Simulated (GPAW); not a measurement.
# K K ELNES/XANES of KCrF3 (P4/mmm) from DFT, part 2 of 3

Aim: the near-edge shape at the K K edge of KCrF3 (P4/mmm), and what the core hole does to it.

GPAW 26.7.0; X-ray absorption from dipole matrix elements to empty bands, plane-wave PAW LDA+U.

So far. Step 2 (Ground state of the crystal): The mesh shows a gap of 1.35 eV, so the hole is first treated in a charged cell, without the excited electron. Step 3 (Spectrum without a core hole, K atom 2): Main maxima below 30 eV (height): 4.9 eV (1.05), 10.0 eV (2.52) and 17.8 eV (1.05). A K edge sees empty p states on the absorber.

## Step 5: Spectrum with FCH, K atom 2

The holes are 7.4 Å apart. In GPAW the data set carries the hole's charge, so charge=0 means a charged cell and charge=-1 a neutral one. The excited electron is left out and a uniform background balances the charge. After the field has converged, empty bands are computed with the density fixed and the dipole matrix elements are summed.

xas.py reads:

```python
import numpy as np
from ase import Atoms
from ase.parallel import parprint, paropen
from gpaw import GPAW, PW, FermiDirac, Mixer, MixerDif, setup_paths
from gpaw.test import gen
setup_paths.insert(0, '.')
gen('K', name='fch1s', xcname='LDA', corehole=(1, 0, 1), write_xml=True)
from gpaw.mpi import world
world.barrier()

atoms = Atoms('Cr4K4F12',
    cell=[[4.09361, 4.09361, 4.600637],
     [-4.09361, 4.09361, -4.600637],
     [-4.09361, 4.09361, 4.600637]],
    scaled_positions=[[0, 0, 0],
     [0.5, 0.5, 0],
     [0, 0.5, 0.5],
     [0.5, 0, 0.5],
     [0.5, 0, 0],
     [0, 0.5, 0],
     [0.5, 0.5, 0.5],
     [0, 0, 0.5],
     [0.25, 0, 0.75],
     [0.75, 0.5, 0.75],
     [0.25, 0.5, 0.25],
     [0.75, 0, 0.25],
     [0.25, 0.25, 0],
     [0.75, 0.75, 0],
     [0.25, 0.75, 0.5],
     [0.75, 0.25, 0.5],
     [0, 0.75, 0.25],
     [0.5, 0.25, 0.25],
     [0, 0.25, 0.75],
     [0.5, 0.75, 0.75]],
    magmoms=[3.0, 3.0, 3.0, 3.0, 0.0, 0.0, 0.0, 0.0, 0.0, 0.0, 0.0, 0.0, 0.0, 0.0, 0.0, 0.0, 0.0, 0.0, 0.0, 0.0],
    pbc=True)
atoms.calc = calc = GPAW(legacy_gpaw=True, mode=PW(500), xc='LDA', setups={'Cr': ':d,3', 4: 'fch1s'},
    kpts={'size': (3, 3, 3), 'gamma': True}, occupations=FermiDirac(0.02),
    charge=0, mixer=MixerDif(0.05, 8, 50), maxiter=150,
    convergence={'density': 0.0001}, txt='scf.txt')
energy = atoms.get_potential_energy() + calc.get_reference_energy()
ef = calc.get_fermi_level()
out = dict(energy=energy, fermi=ef, forces=atoms.get_forces().tolist(), magmoms=atoms.get_magnetic_moments().tolist())
parprint(f'all-electron energy {energy:.4f} eV, Fermi level {ef:.4f} eV')
ev = np.array([[calc.get_eigenvalues(k, s) for k in range(len(calc.get_ibz_k_points()))] for s in range(calc.get_number_of_spins())])
out['homo'], out['lumo'], out['counts'] = ev[ev < ef].max(), ev[ev > ef].min(), sorted(set((ev < ef).sum((0, 2)).tolist()))
out['filled'] = (ev[:, 0] < ef).sum(1).tolist()

from ase.units import Ha
from gpaw.xas import dipole_matrix_elements
nb = int(calc.get_number_of_electrons() / 2) + 206
top, nb = nb, nb + 8 + nb // 12
nscf = calc.fixed_density(kpts={'size': (4, 4, 4), 'gamma': True}, nbands=nb,
    convergence={'bands': top, 'eigenstates': 1e-5}, maxiter=60, txt='nscf.txt')
cell = atoms.cell.array
ops = [cell.T @ U.T @ np.linalg.inv(cell.T) for U in nscf.wfs.kd.symmetry.op_scc]
filled = [80, 64]  # bands filled in the ground state, by spin
E = np.arange(-6, 34, 0.1)
fwhm = np.interp(E, [4, 25], [0.9, 3.5])
Y, X, zero, highest = 0, 0, 1e9, 1e9
for spin in range(nscf.get_number_of_spins()):
    wfs = nscf.wfs
    A = dipole_matrix_elements(wfs.setups[4])
    eps = np.zeros((wfs.kd.nibzkpts, nb))
    d = np.zeros((3, A.shape[1], wfs.kd.nibzkpts, nb), complex)
    for kpt in wfs.kpt_u:
        if kpt.s == spin and 4 in kpt.P_ani:
            eps[kpt.k] = kpt.eps_n * Ha
            d[:, :, kpt.k] = (kpt.weight * wfs.nspins / 2) ** 0.5 * np.inner(A, kpt.P_ani[4])
    world.sum(eps)
    world.sum(d)
    T = np.einsum('amkn,bmkn->abkn', d, d.conj()).real
    T = sum(np.einsum('ai,ijkn,bj->abkn', R, T, R) for R in ops) / len(ops)
    empty = np.ones_like(eps, bool) & (np.arange(nb) >= filled[spin])
    zero, highest = min(zero, eps[empty].min()), min(highest, eps[:, top - 1].min())
    lines = [(eps, T, empty)] if spin == 0 else lines + [(eps, T, empty)]
for eps, T, empty in lines:
    f = np.einsum('aakn->akn', T).reshape(3, -1)
    x = eps.ravel() - zero
    w = np.interp(x, E, fwhm) / 2.35482
    g = np.exp(-0.5 * ((E[:, None] - x) / w) ** 2) / (w * (2 * np.pi) ** 0.5)
    Y = Y + (f * empty.ravel()) @ g.T
    X = X + (f * ~empty.ravel()) @ g.T
out.update(E=E.round(2).tolist(), xas=Y.tolist(), xes=X.tolist(), zero=zero, valid=highest - zero, nk=len(eps), nb=nb)
for i in range(0, len(E), 10):
    parprint(f'{E[i]:7.2f}', *(f'{v:10.3e}' for v in Y[:, i]))
import json
with paropen('out.json', 'w') as f:
    json.dump(out, f)
```

On the command line:

```
$ OMP_NUM_THREADS=1 mpirun -n 4 gpaw python xas.py
```

Numbers of over 12 decimals in the logs are rounded to 6 here.

The program printed:

```text
Input parameters:
  convergence: {density: 0.0001}
  kpts: {gamma: True,
         size: (3, 3, 3)}
  maxiter: 150
  mixer: {backend: pulay,
          beta: 0.05,
          method: difference,
          nmaxold: 8,
          weight: 50}
  mode: {ecut: 500.0,
         name: pw}
  occupations: {fixmagmom: False,
                name: fermi-dirac,
                width: 0.02}
  setups: {4: fch1s,
           Cr: :d,3}

Initialize ...

[... PAW data sets ...]

Reference energy: -208237.729800  # eV

Spin-polarized calculation.
Initial magnetic moment: 12.000000

[... convergence settings ...]
Symmetries present (total): 4
  [... symmetry matrices ...]

27 k-points: 3 x 3 x 3 Monkhorst-Pack grid
10 k-points in the irreducible part of the Brillouin zone
       k-points in crystal coordinates                weights
   0:     0.00000000    0.00000000    0.00000000          1/27
   1:     0.00000000    0.33333333   -0.33333333          2/27
   2:     0.00000000    0.33333333    0.00000000          4/27
   3:     0.00000000    0.33333333    0.33333333          2/27
   4:     0.33333333   -0.33333333    0.33333333          2/27
   5:     0.33333333    0.00000000    0.00000000          2/27
   6:     0.33333333    0.00000000    0.33333333          4/27
   7:     0.33333333    0.33333333   -0.33333333          2/27
   8:     0.33333333    0.33333333    0.00000000          4/27
   9:     0.33333333    0.33333333    0.33333333          4/27

Wave functions: Plane wave expansion
  Cutoff energy: 500.000 eV
  Number of coefficients (min, max): 7817, 7861
  Pulay-stress correction: 0.000000 eV/Ang^3 (de/decut=0.000000)
  Using FFTW library
  Wavefunction extrapolation:
    Improved wavefunction reuse through dual PAW basis

Occupation numbers: Fermi-Dirac:
  width: 0.0200  # eV

Eigensolver
   Davidson(niter=2)

Densities:
  Coarse grid: 40*40*40 grid
  Fine grid: 80*80*80 grid
  Total Charge: 1.000000

Density mixing:
  Method: difference
  Backend: pulay
  Linear mixing parameter: 0.05
  old densities: 8
  Width of damping distribution: 1.1
  Damping of long wavelength oscillations: 50

[... Hamiltonian set-up ...]
Number of atoms: 20
Number of atomic orbitals: 104
Number of bands in calculation: 98
Number of valence electrons: 144
Bands to converge: occupied

... initialized

Initializing position-dependent things.

Density initialized from atomic densities
Creating initial wave functions:
  98 bands from LCAO basis set

                 F
                     F
            F F     Cr   F
                K

         F          F
           F K       F K
         Cr   F     Cr

                  F
         F       Cr
             K

Atomic positions and initial magnetic moments

Positions:
   0 Cr     0.000000    0.000000    0.000000    ( 0.0000,  0.0000,  3.0000)
   1 Cr     0.000000    4.093610    0.000000    ( 0.0000,  0.0000,  3.0000)
   2 Cr    -4.093610    4.093610    0.000000    ( 0.0000,  0.0000,  3.0000)
   3 Cr     0.000000    4.093610    4.600637    ( 0.0000,  0.0000,  3.0000)
   4 K      2.046805    2.046805    2.300318    ( 0.0000,  0.0000,  0.0000)
   5 K     -2.046805    2.046805   -2.300318    ( 0.0000,  0.0000,  0.0000)
   6 K     -2.046805    6.140415    2.300318    ( 0.0000,  0.0000,  0.0000)
[...]
17 F      0.000000    4.093610    2.300318    ( 0.0000,  0.0000,  0.0000)
  18 F     -4.093610    4.093610    2.300318    ( 0.0000,  0.0000,  0.0000)
  19 F     -4.093610    8.187220    2.300318    ( 0.0000,  0.0000,  0.0000)

Unit cell:
           periodic     x           y           z      points  spacing
  1. axis:    yes    4.093610    4.093610    4.600637    40     0.1447
  2. axis:    yes   -4.093610    4.093610   -4.600637    40     0.1529
  3. axis:    yes   -4.093610    4.093610    4.600637    40     0.1529

  Lengths:   7.394670   7.394670   7.394670
[...]
2 Cr ( 0.000000,  0.000000,  3.566025)
   3 Cr ( 0.000000,  0.000000,  3.566024)
   4 K  ( 0.000000,  0.000000, -0.002256)
   5 K  ( 0.000000,  0.000000,  0.000058)
   6 K  ( 0.000000,  0.000000,  0.000093)
   7 K  ( 0.000000,  0.000000,  0.000058)
   8 F  ( 0.000000,  0.000000,  0.010443)
   9 F  ( 0.000000,  0.000000,  0.010443)
  10 F  ( 0.000000,  0.000000,  0.010443)
  11 F  ( 0.000000,  0.000000,  0.010443)
  12 F  ( 0.000000,  0.000000,  0.010443)
  13 F  ( 0.000000,  0.000000,  0.010443)
  14 F  ( 0.000000,  0.000000,  0.010443)
  15 F  ( 0.000000,  0.000000,  0.010443)
  16 F  ( 0.000000,  0.000000,  0.038663)
  17 F  ( 0.000000,  0.000000,  0.038663)
  18 F  ( 0.000000,  0.000000,  0.038663)
  19 F  ( 0.000000,  0.000000,  0.038663)

Energy contributions relative to reference atoms: (reference = -208237.729800)

Kinetic:        +46.657397
Potential:      -71.421720
External:        +0.000000
XC:            -127.899590
Entropy (-ST):   -0.000000
Local:           +0.196049
SIC:             +0.000000
--------------------------
Free energy:   -152.467863
Extrapolated:  -152.467863

Spin contamination: 3.833828 electrons
Showing only first 2 kpts
                      Up                     Down
 Kpt  Band  Eigenvalues  Occupancy  Eigenvalues  Occupancy
  0    70      1.81651    1.00000      7.52002    0.00000
  0    71      1.98324    1.00000      7.88605    0.00000
  0    72      2.00517    1.00000      7.88606    0.00000
  0    73      2.18850    1.00000      7.93793    0.00000

  1    70      1.82665    1.00000      7.44797    0.00000
  1    71      1.85698    1.00000      7.52042    0.00000
  1    72      2.03948    1.00000      7.81599    0.00000
  1    73      2.04961    1.00000      8.07612    0.00000

Fermi level: 4.53237

Gap: 1.124 eV
Transition (v -> c):
  (s=0, k=9, n=79, [0.33, 0.33, 0.33]) -> (s=0, k=0, n=80, [0.00, 0.00, 0.00])
Direct/indirect transitions are different
Direct gap: 1.523 eV
Transition at: (s=0, k=0, n=79, [0.00, 0.00, 0.00])

Forces in eV/Ang:
  0 Cr   -0.00000   -0.00000    0.00000
  1 Cr    0.00000    0.00000   -0.00000
  2 Cr    0.00000    0.00000    0.00000
  3 Cr    0.00000    0.00000   -0.00000
  4 K     0.00000    0.00000    0.00000
  5 K     0.00000    0.00000    0.00000
  6 K    -0.00000    0.00000    0.00000
[...]
17 F     0.52467   -0.52467    0.00000
 18 F    -0.52466   -0.52466   -0.00000
 19 F    -0.52467    0.52467    0.00000
Scalar-relativistic atomic LDA calculation for K (Potassium, Z=19)
Core hole in 1s state (1s occupation: 1.0)
600 radial gridpoints.
|------------------------------------------------|
|------------------------------------------------|
[... the atom generator's iteration count ...]

Energy contributions:
-------------------------
Kinetic:     +469.366302
XC:           -26.651020
Potential:   -910.221085
-------------------------
Total:       -467.505804

state      eigenvalue         ekin         rmax
-----------------------------------------------
1s^1.0 :  -137.009401   178.002510        0.053
2s^2.0 :   -14.952275    30.996296        0.308
2p^6.0 :   -12.557947    30.837461        0.248
3s^2.0 :    -1.923222     6.111175        1.010
3p^6.0 :    -1.291340     5.210461        1.046
4s^1.0 :    -0.332521     0.861316        3.154
-----------------------------------------------
(units: Bohr and Hartree)

Generating PAW setup
Kinetic energy of the core from tauc = 426.649692
Cutoffs:
rc(s)=2.120
rc(p)=2.090
rc(d)=1.770
rc(vbar)=2.070
rc(comp)=2.090
rc(nct)=2.120

Kinetic energy of the core states: 425.019867
Charge: 1.0
Core electrons: 9.0
Valence electrons: 9.0
Pseudo-core charge: 0.000157
Shape function alpha=2.289
Pseudo-electron charge 6.225162
state    eigenvalue         norm
--------------------------------
3s(2) :    -1.923222     0.851849
4s(1) :    -0.332521     0.979351
3p(6) :    -1.291340     0.590326
*p    :    -0.291340
*d    :     0.000000
--------------------------------

Diagonalizing with gridspacing h=0.050

state   all-electron     PAW
-------------------------------
3s:      -1.923222    -1.923900
3p:      -1.291340    -1.292876
*d:                   -0.316348
*f:                   -0.033378
-------------------------------
all-electron energy -208390.1977 eV, Fermi level 4.5324 eV
  -6.00  3.563e-69  3.563e-69  5.075e-69
  -5.00  9.232e-52  9.232e-52  1.303e-51
  -4.00  2.581e-37  2.581e-37  3.569e-37
  -3.00  7.965e-26  7.965e-26  1.048e-25
  -2.00  2.886e-17  2.886e-17  3.391e-17
  -1.00  1.426e-11  1.426e-11  1.345e-11
  -0.00  1.508e-08  1.508e-08  1.030e-08
[...]
31.00  3.086e-06  3.086e-06  2.619e-06
  32.00  2.460e-06  2.460e-06  1.918e-06
  33.00  1.971e-06  1.971e-06  1.356e-06
[key lines of the parts left out:]
Converged after 34 iterations.
Dipole moment: (-0.000000, 0.000000, 0.000000) |e|*Ang
```

Run time: 21 min. Hardware: 4 MPI ranks of Arm Neoverse V2, shared host; peak memory 1.2 GiB; 83 min of CPU time.

The K K spectrum, K atom 2, full core hole (charged cell) (energy from the lowest empty level; intensity scaled to a mean of 1 over the first 20 eV; polarised curves are means over the symmetry-equivalent atoms):

```csv
E (eV),isotropic,ε ⊥ c,ε ∥ c
-2.0,0.00,0.00,0.00
-1.5,0.00,0.00,0.00
-1.0,0.00,0.00,0.00
-0.5,0.00,0.00,0.00
0.0,0.01,0.01,0.01
0.5,0.03,0.04,0.02
1.0,0.07,0.08,0.04
1.5,0.10,0.10,0.08
2.0,0.35,0.35,0.35
2.5,0.94,0.90,1.02
3.0,1.54,1.38,1.86
3.5,1.96,1.80,2.29
4.0,1.80,1.77,1.86
4.5,1.38,1.51,1.13
5.0,1.43,1.64,1.01
5.5,1.23,1.27,1.16
6.0,1.13,0.84,1.70
6.5,1.57,0.98,2.76
7.0,2.05,1.45,3.25
7.5,2.01,1.78,2.46
8.0,1.83,1.93,1.64
8.5,1.83,2.08,1.34
9.0,1.80,2.16,1.09
9.5,1.66,2.11,0.76
10.0,1.42,1.88,0.51
10.5,1.11,1.48,0.37
11.0,0.82,1.07,0.31
11.5,0.60,0.76,0.29
12.0,0.46,0.54,0.30
12.5,0.37,0.39,0.33
13.0,0.33,0.29,0.39
13.5,0.32,0.24,0.48
14.0,0.36,0.24,0.59
14.5,0.44,0.29,0.72
15.0,0.56,0.40,0.86
15.5,0.70,0.56,0.98
16.0,0.83,0.73,1.02
16.5,0.93,0.89,1.00
17.0,0.97,0.99,0.94
17.5,0.98,1.03,0.86
18.0,0.94,1.02,0.79
18.5,0.90,0.97,0.75
19.0,0.86,0.92,0.74
19.5,0.84,0.89,0.75
20.0,0.84,0.87,0.78
20.5,0.86,0.87,0.82
21.0,0.87,0.87,0.87
21.5,0.88,0.87,0.90
22.0,0.88,0.85,0.92
22.5,0.86,0.83,0.93
23.0,0.85,0.80,0.94
23.5,0.83,0.77,0.97
24.0,0.83,0.73,1.01
24.5,0.83,0.71,1.08
25.0,0.86,0.70,1.16
25.5,0.90,0.73,1.26
26.0,0.98,0.79,1.36
26.5,1.09,0.90,1.49
27.0,1.23,1.04,1.62
27.5,1.39,1.21,1.76
28.0,1.55,1.39,1.86
28.5,1.67,1.55,1.92
29.0,1.75,1.68,1.90
29.5,1.77,1.75,1.81
30.0,1.72,1.75,1.67
30.5,1.62,1.68,1.50
31.0,1.48,1.56,1.32
```

Main maxima below 30 eV (height): 3.7 eV (2.01), 5.0 eV (1.43), 7.2 eV (2.09), 17.2 eV (0.98) and 29.4 eV (1.77). 

The hole costs E(hole) − E(ground) = 3587.85 eV, and the lowest empty level of the hole cell on the spectrum's mesh lies at 4.95 eV, which puts the zero at 3592.80 eV.

## Step 6: Reference energy of the cell

The cell and mesh change for the next run, so it gets a reference energy of its own.

scf.py reads:

```python
import numpy as np
from ase import Atoms
from ase.parallel import parprint, paropen
from gpaw import GPAW, PW, FermiDirac, Mixer, MixerDif, setup_paths
from gpaw.test import gen
setup_paths.insert(0, '.')
gen('K', name='nch1s', xcname='LDA', corehole=(1, 0, 0), write_xml=True)
from gpaw.mpi import world
world.barrier()

atoms = Atoms('CrKF3',
    cell=[[4.09361, 0, 0],
     [0, 4.09361, 0],
     [0, 0, 4.600637]],
    scaled_positions=[[0, 0, 0],
     [0.5, 0.5, 0.5],
     [0.5, 0, 0],
     [0, 0.5, 0],
     [0, 0, 0.5]],
    magmoms=[3.0, 0.0, 0.0, 0.0, 0.0],
    pbc=True)
atoms.calc = calc = GPAW(legacy_gpaw=True, mode=PW(500), xc='LDA', setups={'Cr': ':d,3', 1: 'nch1s'},
    kpts={'size': (5, 5, 4), 'gamma': True}, occupations=FermiDirac(0.02),
    charge=0, mixer=MixerDif(0.05, 8, 50), maxiter=150,
    convergence={'density': 0.0001}, txt='scf.txt')
energy = atoms.get_potential_energy() + calc.get_reference_energy()
ef = calc.get_fermi_level()
out = dict(energy=energy, fermi=ef, forces=atoms.get_forces().tolist(), magmoms=atoms.get_magnetic_moments().tolist())
parprint(f'all-electron energy {energy:.4f} eV, Fermi level {ef:.4f} eV')
ev = np.array([[calc.get_eigenvalues(k, s) for k in range(len(calc.get_ibz_k_points()))] for s in range(calc.get_number_of_spins())])
out['homo'], out['lumo'], out['counts'] = ev[ev < ef].max(), ev[ev > ef].min(), sorted(set((ev < ef).sum((0, 2)).tolist()))
out['filled'] = (ev[:, 0] < ef).sum(1).tolist()
import json
with paropen('out.json', 'w') as f:
    json.dump(out, f)
```

On the command line:

```
$ OMP_NUM_THREADS=1 mpirun -n 4 gpaw python scf.py
```

The program printed:

```text
Input parameters:
  convergence: {density: 0.0001}
  kpts: {gamma: True,
         size: (5, 5, 4)}
  maxiter: 150
  mixer: {backend: pulay,
          beta: 0.05,
          method: difference,
          nmaxold: 8,
          weight: 50}
  mode: {ecut: 500.0,
         name: pw}
  occupations: {fixmagmom: False,
                name: fermi-dirac,
                width: 0.02}
  setups: {1: nch1s,
           Cr: :d,3}

[...]
3s(2) :    -1.292727     0.968078
4s(1) :    -0.089213     0.996153
3p(6) :    -0.692304     0.721542
*p    :     0.307696
*d    :     0.000000
--------------------------------

Diagonalizing with gridspacing h=0.050

state   all-electron     PAW
-------------------------------
3s:      -1.292727    -1.293301
3p:      -0.692304    -0.693571
*d:                    0.006385
*f:                    0.053587
-------------------------------
all-electron energy -52994.5104 eV, Fermi level 4.3991 eV
[key lines of the parts left out:]
Converged after 34 iterations.
Dipole moment: (0.000000, -0.000000, 0.000000) |e|*Ang
Free energy:    -30.280635
Fermi level: 4.39910
```

It took 23 s on 4 MPI ranks; peak memory 0.22 GiB.

[end of part 2 of 3]

[Banner, clock and machine lines of the logs are left out without a mark of their own.]

[Logs are printed without paths, hosts, clocks, repeated set-up lines and the standing remarks that a program may print on its own settings, such as how far it seeks lower states.]

[Hosts, paths, dates, database ids (printed as entryN), source tags and the programs' standing remarks are cut or masked in the printed files.]

[Lists of maxima count a maximum above −3 eV only where it reaches 4 % of the highest in the window and stands out from its surroundings by 2 % of it (1.5 % where it reaches 55 %); shoulders and weaker maxima are passed over, and of the rest the first, up to two pre-edge ones and the few strongest are named.]
